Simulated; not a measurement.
# linear Co chain: one bond drawn out, part 2 of 5

Aim: how does the conductance of a linear Co chain fall as one bond is opened?

DFT PBE, plane waves, PAW; relaxation of a chain's period (the session's first sound run).

So far. Step 2 (Relaxation of atoms and period): The cell's length comes to 2.224 Å with an absolute moment of 2.27 μB a cell.

### 3. The perfect wire

This step: DFT PBE, plane waves, PAW; channels and complex bands of a perfect chain.

At the relaxed period the Bloch states of the perfect chain are found at each energy: those that move forward count the open channels, and those that decay describe how a disturbance dies away inside the wire itself. An energy step of 0.035 eV is under the 0.039 eV that the program asks for its thermal average at 300 K.

The input, input.yaml:

```yaml
crystal:
  lattice:
    - [7.5, 0.0, 0.0]
    - [0.0, 7.5, 0.0]
    - [0.0, 0.0, 2.2239191674]
  atoms:
    - { symbol: Co, position: [0.5, 0.5, 0.0], spin: 2.06 }
magnetization:
  spin_polarized: true
kpoints:
  mp_grid: { grid: [1, 1, 36] }
scf:
  occupations: { method: fermi_dirac, width: 0.05 }
hamiltonian:
  xc: pbe
output:
  transmission:
    e_range: [-2, 2]
    de: 0.035
    kmesh: [1, 1]
    reduced_basis: true
    leads: [[0, 0]]
```

Run with:

```sh
dft run input.yaml --threads 4 --pin off --max-ram 8192MiB --backend cpu --events-out ev --progress --plain --runs-dir out
```

Numbers of over 12 decimals in the logs are rounded to 6 here.

The program printed:

```text
[...]
Crystal: 1 atoms, lattice volume = 125.095 Å³
Basis set: ecut = 420 eV, 2463 PW (Γ)
Bands: 14, of which v1, the nominal top of the filled ones, is band 9 counted from 1 (8 counted from 0)
Symmetry: 16 space group operations
[...]
k-points: 19 of 36
[...]
Starting moments: Σ|m| = 2.06 μB on 1 of 1 site
[...]
SCF iter   1: F=—  HF=-5122.076374 eV  |F-HF|=—  |Δ(HF+E_count)|=         —  Δρ=3.10e-2 (↑3.10e-2 ↓1.07e-2)  dr2=1.13e0  dr2_m=3.89e-1  M=2.364 μB ∫|m|=2.374 μB  β_m=0.30  ethr=3.10e-3  ⟨swp⟩=5.3  Hψ=3091  notcnv=0
[...]
SCF iter  15: F=-5123.039201 eV  HF=-5123.039201 eV  |F-HF|=2.08e-10  |Δ(HF+E_count)|=  8.60e-10  Δρ=3.92e-7 (↑2.28e-7 ↓3.92e-7)  dr2=3.22e-10  dr2_m=1.50e-11  M=2.270 μB ∫|m|=2.288 μB  ethr=7.35e-12  ⟨swp⟩=2.8  Hψ=1764  notcnv=0
SCF 1 converged in 15 iterations: F = -5123.039201 eV  dr2 = 3.22e-10
[...]
transmission: 6 of 36 steps passed
transmission: 9 of 36 steps passed
[...]
transmission: 36 of 36 steps passed
Symmetry: 8 space group operations
[...]
SCF iter   1: F=—  HF=-5123.039201 eV  |F-HF|=—  |Δ(HF+E_count)|=         —  Δρ=3.90e-7 (↑2.30e-7 ↓3.90e-7)  dr2=3.23e-10  dr2_m=1.46e-11  M=2.270 μB ∫|m|=2.288 μB  ethr=5.88e-10  ⟨swp⟩=1.0  Hψ=5964  notcnv=0
eigensolver tolerance schedule: the retry pair's looser diagonalisation over-reported the residual by 614.74 of it (diagonalisation noise at 0.14 of the residual, at the tolerance the schedule requests for it); recorded, not acted on — ethr = c·dr2/N_el stays at c = 1.0e-1
[...]
SCF iter   2: F=-5123.039201 eV  HF=-5123.039201 eV  |F-HF|=2.88e-10  |Δ(HF+E_count)|=   1.05e-8  Δρ=2.12e-6 (↑1.72e-6 ↓2.12e-6)  dr2=2.29e-9  dr2_m=2.76e-10  M=2.270 μB ∫|m|=2.288 μB  ethr=5.88e-10  ⟨swp⟩=2.0  Hψ=2844  notcnv=0
an SCF along what the orbitals of the run's state read of its open shells (or to have them read: on a GPU, or by another smearing), with 8 of the crystal's symmetry operations given up, reached no lower state that the run goes on to. This is no proof of a minimum
[...]
SCF iter   3: F=—  HF=-5123.038747 eV  |F-HF|=—  |Δ(HF+E_count)|=   4.47e-4  Δρ=1.79e-4 (↑1.79e-4 ↓1.36e-4)  dr2=4.74e-5  dr2_m=3.80e-6  M=2.271 μB ∫|m|=2.289 μB  ethr=5.88e-6  ⟨swp⟩=1.0  Hψ=1680  notcnv=0
[...]
at 1 of the mixer's solves, the last at iteration 7, it left a direction of its history that read negative out of its fit and stepped the other way along it
SCF converged after 15 iterations
Magnetization: 2.2701 μB (9.6350 up, 7.3650 down)
Absolute magnetization: 2.2884 μB (∫|ρ↑−ρ↓|, with the PAW one-centre terms)
[...]
Per-site moments (μB) at R_I (Å): [(2.071573, 0.917367)]
Free energy (F): -5123.039201 eV
[...]
Internal energy: -5123.029445 eV  (E = F + TS)
E sigma→0 (E₀):  -5123.034323 eV
Entropy (-TS):   -0.009756 eV (-9.756 meV/atom)
Fermi energy:    -2.383517 eV
[...]
--- Band table (eV; the first three rows and the last of 38) ---
  k-point 0 ↑: bands = [... 5 lower, -5.3306, -4.6608, -4.2995, -3.3444, -3.3444, -0.4268, -0.4268, 1.5714, ... 1 higher]
  k-point 1 ↑: bands = [... 5 lower, -5.3268, -4.6465, -4.2952, -3.3753, -3.3753, -0.3860, -0.3860, 1.5938, ... 1 higher]
  k-point 2 ↑: bands = [... 5 lower, -5.3156, -4.6038, -4.2824, -3.4632, -3.4632, -0.2678, -0.2678, 1.6613, ... 1 higher]
  k-point 18 ↓: bands = [... 5 lower, -3.9298, -2.5611, -1.3275, -1.2490, 1.6254, 5.5978, 7.5424, 7.5424, ... 1 higher]
--- Transmission ---
  basis      : 497 plane waves across, 3 finite elements along
  points     : 1, standing for a mesh of 1 x 1
  filling    : by the input's occupations and mesh, since the crystals that have channels conduct as metals do. If one of these is a semiconductor, that mesh has misplaced its level
  energies   : 115 from -2.000000 to 1.990000 eV about the Fermi level, 0.035000 eV apart; the leads are filled to 0.000000 eV, and channels, transmission and decay are at -0.005000 eV
  crystal 0  : Co1, at the sites [0, 0], period 2.2239 Å: whole cells are its period
    offset         : up to 0.0000 Å between an atom of the period and one for which it stands
    filled         : 1.1 meV under the level at which it is neutral
    channels       : 1.000000e0 up, 4.000000e0 down
    conductance    : 3.4443e14 S/m² at 300 K; may be off by some 0.0 % by where its bands' edges are placed, 0.0 % from the distance to neutral
```

Wall time 31 s (4 threads of Arm Neoverse V1, shared host); peak memory 0.47 GiB; 1.8 min of CPU time.

The column dr2 measures how far the density is from self-consistency, as an energy; F and HF (Harris–Foulkes) agree once it is small.

Numbers from this step:

| Item | Value |
| --- | --- |
| total moment | 2.270 μB |
| absolute moment | 2.288 μB |
| channels at the energy nearest the Fermi level, spin up | 1 |
| channels at the energy nearest the Fermi level, spin down | 4 |
| conductance of the lead as this run defines it | 2.501 G₀ |
| band gap | 0 eV |

The open channels of the lead by energy, zero at the Fermi level:

| energy (eV) | spin up | spin down |
| --- | --- | --- |
| -2.00 | 4 | 1 |
| -1.90 | 5 | 1 |
| -1.79 | 5 | 1 |
| -1.69 | 5 | 1 |
| -1.58 | 5 | 1 |
| -1.48 | 5 | 3 |
| -1.37 | 5 | 3 |
| -1.23 | 4 | 3 |
| -1.12 | 4 | 3 |
| -1.02 | 3 | 3 |
| -0.92 | 1 | 4 |
| -0.81 | 1 | 5 |
| -0.70 | 1 | 5 |
| -0.60 | 1 | 5 |
| -0.49 | 1 | 5 |
| -0.39 | 1 | 5 |
| -0.28 | 1 | 5 |
| -0.18 | 1 | 5 |
| -0.07 | 1 | 4 |
| -0.01 | 1 | 4 |
| 0.07 | 1 | 4 |
| 0.17 | 1 | 4 |
| 0.28 | 1 | 4 |
| 0.38 | 1 | 5 |
| 0.48 | 1 | 5 |
| 0.59 | 1 | 5 |
| 0.69 | 1 | 5 |
| 0.80 | 1 | 5 |
| 0.91 | 1 | 5 |
| 1.01 | 1 | 5 |
| 1.11 | 1 | 4 |
| 1.22 | 1 | 1 |
| 1.36 | 1 | 1 |
| 1.47 | 1 | 1 |
| 1.57 | 1 | 1 |
| 1.68 | 1 | 1 |
| 1.78 | 1 | 1 |
| 1.89 | 1 | 1 |
| 1.99 | 3 | 1 |

Spin up; the slowest values at each energy, most degenerate partners merged, listed up to 1.5 1/Å. Im kz of the slowest decaying states against energy, zero at the Fermi level:

| energy (eV) | decay 1 (Å⁻¹) | decay 2 (Å⁻¹) | decay 3 (Å⁻¹) | decay 4 (Å⁻¹) |
| --- | --- | --- | --- | --- |
| -2.000 | 0.338 | 0.752 | 1.26 | 1.28 |
| -1.790 | 0.875 | 1.25 | 1.26 | 1.41 |
| -1.615 | 0.956 | 1.23 | 1.24 | 1.39 |
| -1.405 | 1.04 | 1.21 | 1.22 | 1.37 |
| -1.195 | 0.439 | 1.10 | 1.19 | 1.20 |
| -0.985 | 0.167 | 0.650 | 1.16 | 1.17 |
| -0.810 | 0.167 | 0.295 | 0.767 | 1.15 |
| -0.600 | 0.246 | 0.394 | 0.874 | 1.12 |
| -0.390 | 0.294 | 0.470 | 0.959 | 1.10 |
| -0.215 | 0.321 | 0.522 | 1.02 | 1.07 |
| -0.005 | 0.342 | 0.577 | 1.05 | 1.08 |
| 0.205 | 0.354 | 0.624 | 1.02 | 1.09 |
| 0.415 | 0.357 | 0.665 | 0.988 | 1.07 |
| 0.590 | 0.354 | 0.697 | 0.964 | 1.06 |
| 0.800 | 0.344 | 0.731 | 0.933 | 1.05 |
| 1.010 | 0.326 | 0.762 | 0.901 | 1.04 |
| 1.185 | 0.304 | 0.786 | 0.874 | 1.03 |
| 1.395 | 0.269 | 0.813 | 0.840 | 1.01 |
| 1.605 | 0.220 | 0.805 | 0.837 | 0.995 |
| 1.815 | 0.143 | 0.768 | 0.860 | 0.965 |

Spin down; the slowest values at each energy, most degenerate partners merged, listed up to 1.5 1/Å. Table of Im kz of the slowest decaying states by energy, zero at the Fermi level:

| energy (eV) | decay 1 (Å⁻¹) | decay 2 (Å⁻¹) | decay 3 (Å⁻¹) | decay 4 (Å⁻¹) |
| --- | --- | --- | --- | --- |
| -2.0000 | 0.447 | 0.636 | 0.982 | 1.22 |
| -1.7550 | 0.306 | 0.561 | 0.898 | 1.17 |
| -1.5100 | 0.470 | 0.794 | 1.12 | 1.20 |
| -1.2650 | 0.352 | 0.656 | 1.06 | 1.17 |
| -0.9850 | 0.0886 | 0.400 | 0.989 | 1.14 |
| -0.7400 | 0.914 | 1.12 | 1.16 | 1.32 |
| -0.4950 | 0.823 | 1.09 | 1.13 | 1.29 |
| -0.2500 | 0.709 | 1.07 | 1.10 | 1.26 |
| -0.0050 | 0.439 | 0.552 | 1.04 | 1.07 |
| 0.2400 | 0.272 | 0.651 | 1.02 | 1.04 |
| 0.4850 | 0.788 | 0.992 | 1.00 | 1.17 |
| 0.7650 | 0.904 | 0.964 | 0.964 | 1.13 |
| 1.0100 | 0.928 | 0.942 | 0.985 | 1.10 |
| 1.2550 | 0.0688 | 0.195 | 0.445 | 0.890 |
| 1.5000 | 0.142 | 0.333 | 0.637 | 0.851 |
| 1.7450 | 0.157 | 0.422 | 0.765 | 0.809 |

By hand: the program gives 3.4443 × 10^14 S/m² over the cell's cross-section of 56.25 Å² = 5.625 × 10^-19 m², so one cell conducts 1.937 × 10^-4 S. Divided by G0 = 2e²/h = 7.748 × 10^-5 S this is 2.50 G0, a resistance of 5.16 kΩ.

At the computed energy nearest the Fermi level there are 1 spin-up and 4 spin-down channels, and the thermal average gives 2.50 G₀.

### 4. Transmission between the leads, stretch of the bond -0.2 Å, k-mesh 1×1×5

This step: DFT PBE, plane waves, PAW; transmission of a junction in a chain.

System of this step: linear Co chain. The cell holds 13 atoms: 13 Co. Its edges and angles: a = 7.500 Å, b = 7.500 Å, c = 28.711 Å, α = 90.0°, β = 90.0°, γ = 90.0°. Vacuum lies along a and b. The structure's axis is c.

The cell is now read as a scatterer between two semi-infinite leads, named by two sites one period apart. The scattering states in its self-consistent potential are matched to the leads' states at each energy. One point across is taken, as for a wire in vacuum.

The input, input.yaml:

```yaml
crystal:
  lattice:
    - [7.5, 0.0, 0.0]
    - [0.0, 7.5, 0.0]
    - [0.0, 0.0, 28.7109491766]
  atoms:
    - { symbol: Co, position: [0.5, 0.5, 0.0], spin: 2.06 }
    - { symbol: Co, position: [0.5, 0.5, 0.077458922], spin: 2.06 }
    - { symbol: Co, position: [0.5, 0.5, 0.154917844], spin: 2.06 }
    - { symbol: Co, position: [0.5, 0.5, 0.232376765], spin: 2.06 }
    - { symbol: Co, position: [0.5, 0.5, 0.309835687], spin: 2.06 }
    - { symbol: Co, position: [0.5, 0.5, 0.387294609], spin: 2.06 }
    - { symbol: Co, position: [0.5, 0.5, 0.457787547], spin: 2.06 }
    - { symbol: Co, position: [0.5, 0.5, 0.535246469], spin: 2.06 }
    - { symbol: Co, position: [0.5, 0.5, 0.612705391], spin: 2.06 }
    - { symbol: Co, position: [0.5, 0.5, 0.690164313], spin: 2.06 }
    - { symbol: Co, position: [0.5, 0.5, 0.767623235], spin: 2.06 }
    - { symbol: Co, position: [0.5, 0.5, 0.845082156], spin: 2.06 }
    - { symbol: Co, position: [0.5, 0.5, 0.922541078], spin: 2.06 }
magnetization:
  spin_polarized: true
kpoints:
  mp_grid: { grid: [1, 1, 5] }
scf:
  occupations: { method: fermi_dirac, width: 0.05 }
hamiltonian:
  xc: pbe
output:
  transmission:
    e_range: [-2, 2]
    de: 0.035
    kmesh: [1, 1]
    reduced_basis: true
    leads: [[12, 0]]
  dos: { projected: true, e_range: [-4, 3] }
  write_potential: true
  write_density: true
  volumetric_format: npy
```

The program printed:

```text
[...]
Crystal: 13 atoms, lattice volume = 1614.991 Å³
Basis set: ecut = 420 eV, 31551 PW (Γ)
Bands: 149, of which v1, the nominal top of the filled ones, is band 111 counted from 1 (110 counted from 0)
Symmetry: 16 space group operations
[...]
k-points: 3 of 5
[...]
Starting moments: Σ|m| = 26.78 μB on 13 of 13 sites
[...]
SCF iter   1: F=—  HF=-66585.545378 eV  |F-HF|=—  |Δ(HF+E_count)|=         —  Δρ=3.26e-2 (↑3.26e-2 ↓1.04e-2)  dr2=1.75e1  dr2_m=5.07e0  M=30.639 μB ∫|m|=30.750 μB  β_m=0.30  ethr=3.10e-3  ⟨swp⟩=8.2  Hψ=3786  notcnv=0  defer=12
[...]
SCF iter  25: F=-66599.876476 eV  HF=-66599.876476 eV  |F-HF|=3.92e-8  |Δ(HF+E_count)|=   2.79e-9  Δρ=1.14e-6 (↑6.70e-7 ↓1.14e-6)  dr2=4.62e-8  dr2_m=2.25e-9  M=29.101 μB ∫|m|=29.485 μB  ethr=3.09e-11  ⟨swp⟩=12.3  Hψ=4381  notcnv=0
SCF 1 converged in 25 iterations: F = -66599.876476 eV  dr2 = 4.62e-8
[...]
transmission: 72 of 432 steps passed
transmission: 108 of 432 steps passed
[...]
transmission: 432 of 432 steps passed
Symmetry: 8 space group operations
[...]
Starting moments: Σ|m| = 26.78 μB on 13 of 13 sites; this step starts from the density that it was given
[...]
SCF iter  12: F=-66600.058717 eV  HF=-66600.058717 eV  |F-HF|=1.96e-8  |Δ(HF+E_count)|=  1.46e-11  Δρ=9.65e-7 (↑2.34e-7 ↓9.65e-7)  dr2=2.24e-8  dr2_m=3.52e-9  M=29.136 μB ∫|m|=29.481 μB  ethr=1.01e-11  ⟨swp⟩=1.0  Hψ=2469  notcnv=0
SCF 2 converged in 12 iterations: F = -66600.058717 eV  dr2 = 2.24e-8
[...]
SCF iter   2: F=-66600.058717 eV  HF=-66600.058717 eV  |F-HF|=1.70e-8  |Δ(HF+E_count)|=   1.05e-9  Δρ=8.52e-7 (↑1.33e-7 ↓8.52e-7)  dr2=2.01e-8  dr2_m=2.20e-9  M=29.136 μB ∫|m|=29.481 μB  ethr=1.02e-11  ⟨swp⟩=8.5  Hψ=2431  notcnv=0
SCF 3 converged in 2 iterations: F = -66600.058717 eV  dr2 = 2.01e-8
[...]
transmission: 72 of 432 steps passed
transmission: 108 of 432 steps passed
[...]
transmission: 432 of 432 steps passed
k-points: 3 of 5 (time reversal used)
[...]
SCF iter   4: F=—  HF=-66600.026027 eV  |F-HF|=—  |Δ(HF+E_count)|=   1.03e-4  Δρ=5.32e-5 (↑6.44e-6 ↓5.32e-5)  dr2=1.83e-4  dr2_m=8.70e-6  M=29.140 μB ∫|m|=29.487 μB  ethr=4.52e-7  ⟨swp⟩=1.0  Hψ=1812  notcnv=0
an SCF from an earlier converged SCF that another search, or another magnetic order, replaced, along what its orbitals showed of its open shells (or to have them read), with 8 of the crystal's symmetry operations given up, reached no lower state that the run goes on to. This is no proof of a minimum
Symmetry: 4 space group operations
[...]
SCF iter   4: F=—  HF=-66600.058641 eV  |F-HF|=—  |Δ(HF+E_count)|=   6.62e-4  Δρ=6.13e-5 (↑1.82e-5 ↓6.13e-5)  dr2=1.67e-4  dr2_m=1.10e-5  M=29.133 μB ∫|m|=29.479 μB  ethr=4.52e-7  ⟨swp⟩=1.0  Hψ=2397  notcnv=0
[...]
WARN: The output density's exchange-correlation potential varies sharply where the density is thin. Do not read a vacuum level from v_tot or v_xc, or from such a field of the output density. On a cell that repeats whose density bears no net charge and no dipole along the vacuum's axis use v_es (v_loc + v_h of the components); under efield.dipole_correction with no amplitude use v_es + v_field, which holds any externa [...]
at 5 of the mixer's solves, all of them in the SCFs whose states led to this one, it left a direction of its history that read negative out of its fit and stepped the other way along it
SCF converged after 2 iterations
Stability not told: the SCF's own minimisation came to no verdict on its close; the lowest value that the minimisation read is 1.7e-2 (residual 1.3e-2): no lower mode is shown, and none is ruled out
Magnetization: 29.1355 μB (125.0678 up, 95.9322 down)
Absolute magnetization: 29.4812 μB (∫|ρ↑−ρ↓|, with the PAW one-centre terms)
[...]
Per-site moments (μB) at R_I (Å): [(2.077647, 0.917367), (2.073100, 0.917367), (2.073340, 0.917367), (2.085336, 0.917367), (2.053041, 0.917367), (1.994161, 0.834867), (1.994161, 0.834867), (2.053041, 0.917367), (2.085336, 0.917367), (2.073340, 0.917367), (2.073100, 0.917367), (2.077647, 0.917367), (2.072675, 0.917367)]
Free energy (F): -66600.058717 eV
[...]
Internal energy: -66599.951341 eV  (E = F + TS)
E sigma→0 (E₀):  -66600.005029 eV
Entropy (-TS):   -0.107376 eV (-8.260 meV/atom)
Fermi energy:    -2.393873 eV
[...]
--- Band table (eV; the first three rows and the last of 6) ---
  k-point 0 ↑: bands = [... 107 lower, -4.0302, -4.0187, -4.0128, -4.0102, -3.9989, -3.7771, -3.7207, -3.5833, ... 34 higher]
  k-point 1 ↑: bands = [... 107 lower, -4.0149, -4.0084, -3.9991, -3.9510, -3.9510, -3.8399, -3.7368, -3.6671, ... 34 higher]
  k-point 2 ↑: bands = [... 107 lower, -4.0066, -4.0050, -3.9995, -3.9310, -3.8752, -3.8478, -3.8478, -3.7349, ... 34 higher]
  k-point 2 ↓: bands = [... 107 lower, -1.7872, -1.7690, -1.7628, -1.7285, -1.7266, -1.7109, -1.6999, -1.6921, ... 34 higher]
--- Transmission ---
  basis      : 497 plane waves across, 36 finite elements along
  points     : 1, standing for a mesh of 1 x 1
[...]
crystal 0  : Co1, at the sites [12, 0], period 2.2239 Å, over 28.91 Å; its Hamiltonian steps by up to 11.1 meV
[...]
filled         : 2.1 meV under the level at which it is neutral
    channels       : 1.000000e0 up, 4.000000e0 down
[...]
junction   : crystal 0 to crystal 0, -1.81 to 24.68 Å
    transmission   : 9.989861e-1 up, 3.667572e0 down
    error estimate : 1.266726e-5 up, 6.580054e-4 down from the reduction of the transverse basis, at the most 4.726957e-3 at 0.625000 eV
    conductance    : 3.2145e14 S/m² at 300 K (3.2311e14 on every other energy)
    error estimate : 0.5 % from the energy spacing and 0.0 % from band edges of the leads and from resonances (wavevectors taken as independent; lower de), 0.0 % from the reduction of the transverse basis, 0.1 % from the steps of its leads' Hamiltonians or their offsets (lay more layers), 0.0 % from the distance to neutral
    resistance     : 1.4151e-5 Ω µm² beyond half of each lead's own
```

Run time: 23 min. Hardware: 4 threads; peak memory 6.2 GiB; 90 min of CPU time.

Numbers from this step:

```yaml
energy_at_zero_smearing: -66600.0050 eV
total_moment: 29.14 μB
absolute_moment: 29.48 μB
transmission_at_the_energy_nearest_the_fermi_level_spin_up: 0.9990
transmission_at_the_energy_nearest_the_fermi_level_spin_down: 3.668
step_of_the_lead_s_hamiltonian: 11.1 meV
conductance_of_the_lead_as_this_run_defines_it: 2.504 G₀
conductance_of_the_junction: 2.334 G₀
```

Table of transmission by energy, zero at the Fermi level:

| energy (eV) | spin up | spin down |
| --- | --- | --- |
| -2.000 | 3.73 | 0.959 |
| -1.790 | 3.83 | 0.968 |
| -1.615 | 3.78 | 0.974 |
| -1.405 | 3.64 | 1.80 |
| -1.195 | 3.39 | 2.19 |
| -0.985 | 1.78 | 2.45 |
| -0.810 | 0.999 | 3.07 |
| -0.600 | 1.000 | 3.31 |
| -0.495 | 1.000 | 4.03 |
| -0.390 | 1.000 | 3.40 |
| -0.215 | 1.000 | 3.54 |
| -0.005 | 0.999 | 3.67 |
| 0.205 | 0.999 | 3.74 |
| 0.415 | 0.999 | 3.78 |
| 0.590 | 0.999 | 3.77 |
| 0.800 | 0.999 | 3.69 |
| 1.010 | 0.999 | 3.44 |
| 1.185 | 0.999 | 1.88 |
| 1.395 | 0.999 | 0.999 |
| 1.605 | 0.998 | 0.999 |
| 1.815 | 0.997 | 0.998 |

The open channels of the lead by energy, zero at the Fermi level:

| energy (eV) | spin up | spin down |
| --- | --- | --- |
| -2.000 | 4 | 1 |
| -1.895 | 5 | 1 |
| -1.790 | 5 | 1 |
| -1.685 | 5 | 1 |
| -1.615 | 5 | 1 |
| -1.510 | 5 | 3 |
| -1.405 | 5 | 3 |
| -1.300 | 4 | 3 |
| -1.195 | 4 | 3 |
| -1.090 | 4 | 3 |
| -0.985 | 3 | 3 |
| -0.915 | 1 | 4 |
| -0.810 | 1 | 4 |
| -0.705 | 1 | 5 |
| -0.600 | 1 | 5 |
| -0.495 | 1 | 5 |
| -0.390 | 1 | 5 |
| -0.285 | 1 | 5 |
| -0.215 | 1 | 5 |
| -0.110 | 1 | 4 |
| -0.005 | 1 | 4 |
| 0.100 | 1 | 4 |
| 0.205 | 1 | 4 |
| 0.310 | 1 | 5 |
| 0.415 | 1 | 5 |
| 0.485 | 1 | 5 |
| 0.590 | 1 | 5 |
| 0.695 | 1 | 5 |
| 0.800 | 1 | 5 |
| 0.905 | 1 | 5 |
| 1.010 | 1 | 4 |
| 1.115 | 1 | 4 |
| 1.185 | 1 | 3 |
| 1.290 | 1 | 1 |
| 1.395 | 1 | 1 |
| 1.500 | 1 | 1 |
| 1.605 | 1 | 1 |
| 1.710 | 1 | 1 |
| 1.815 | 1 | 1 |
| 1.885 | 1 | 1 |

Projected DOS an atom over height of the atomic layer and energy from the Fermi level. Layers: Co Co Co Co Co Co Co Co Co Co Co Co Co (hydrogen named only where alone); broadened by a Gaussian of 0.15 eV, since few k-points sample the long cell.

Values in states/eV, 22 rows by 13 columns, each cell a mean:
```
0.42 0.45 0.46 0.48 0.60 0.78 0.78 0.60 0.48 0.46 0.45 0.42 0.40
1.23 1.22 1.14 1.08 1.28 1.51 1.51 1.28 1.08 1.14 1.22 1.23 1.26
2.33 2.46 2.35 2.07 2.30 1.53 1.53 2.30 2.07 2.35 2.46 2.33 2.41
3.12 3.17 3.28 3.27 2.90 2.88 2.88 2.90 3.27 3.28 3.17 3.12 3.09
1.48 1.38 1.50 1.68 1.37 1.94 1.94 1.37 1.68 1.50 1.38 1.48 1.55
1.02 0.94 0.90 1.00 1.04 0.80 0.80 1.04 1.00 0.90 0.94 1.02 0.88
1.06 1.23 1.08 1.05 1.36 0.77 0.77 1.36 1.05 1.08 1.23 1.06 1.20
2.54 2.67 2.55 2.44 2.97 1.65 1.65 2.97 2.44 2.55 2.67 2.54 2.67
3.38 3.09 3.42 3.35 3.22 3.22 3.22 3.22 3.35 3.42 3.09 3.38 3.14
2.37 2.46 2.37 2.37 2.57 2.96 2.96 2.57 2.37 2.37 2.46 2.37 2.45
2.80 2.73 2.50 2.68 2.60 2.73 2.73 2.60 2.68 2.50 2.73 2.80 2.65
3.04 3.28 3.53 3.26 2.70 1.83 1.83 2.70 3.26 3.53 3.28 3.04 3.28
4.27 4.29 4.24 4.15 4.11 4.05 4.05 4.11 4.15 4.24 4.29 4.27 4.38
2.44 2.32 2.29 2.57 2.67 4.02 4.02 2.67 2.57 2.29 2.32 2.44 2.32
1.45 1.57 1.48 1.46 1.63 1.53 1.53 1.63 1.46 1.48 1.57 1.45 1.54
1.66 1.55 1.67 1.38 2.04 1.33 1.33 2.04 1.38 1.67 1.55 1.66 1.54
3.08 3.18 3.11 3.00 3.48 2.38 2.38 3.48 3.00 3.11 3.18 3.08 3.20
2.72 2.46 2.48 3.05 2.27 2.48 2.48 2.27 3.05 2.48 2.46 2.72 2.45
1.64 1.69 1.92 1.89 1.02 0.88 0.88 1.02 1.89 1.92 1.69 1.64 1.69
1.36 1.35 1.21 1.03 0.85 1.74 1.74 0.85 1.03 1.21 1.35 1.36 1.29
0.57 0.53 0.43 0.60 0.90 2.16 2.16 0.90 0.60 0.43 0.53 0.57 0.49
0.23 0.18 0.27 0.36 0.35 0.59 0.59 0.35 0.36 0.27 0.18 0.23 0.29
```
Columns: height of the atomic layer (Å) from 4.4e-9 to 26.5; rows upwards: energy from the Fermi level (eV) from -3.98 to 1.47.

Site moment by atom:

| atom | site moment (μB) |
| --- | --- |
| Co1 | 2.08 |
| Co2 | 2.07 |
| Co3 | 2.07 |
| Co4 | 2.09 |
| Co5 | 2.05 |
| Co6 | 1.99 |
| Co7 | 1.99 |
| Co8 | 2.05 |
| Co9 | 2.09 |
| Co10 | 2.07 |
| Co11 | 2.07 |
| Co12 | 2.08 |
| Co13 | 2.07 |

By hand: the program gives 3.2145 × 10^14 S/m² over the cell's cross-section of 56.25 Å² = 5.625 × 10^-19 m², so one cell conducts 1.808 × 10^-4 S. Divided by G0 = 2e²/h = 7.748 × 10^-5 S this is 2.33 G0, a resistance of 5.53 kΩ.

The conductance is 2.33 G₀, with 1 spin-up and 4 spin-down channels open in the lead. The lead's Hamiltonian steps by 11.1 meV, which the program lets pass, though it counts in the error estimate.

(Part 2 of 5 ends here.)

[Logs are printed without paths, hosts, clocks, repeated set-up lines and the standing remarks that a program may print on its own settings, such as how far it seeks lower states.]

[Hosts, paths, dates, database ids (printed as entryN), source tags and the programs' standing remarks are cut or masked in the printed files.]
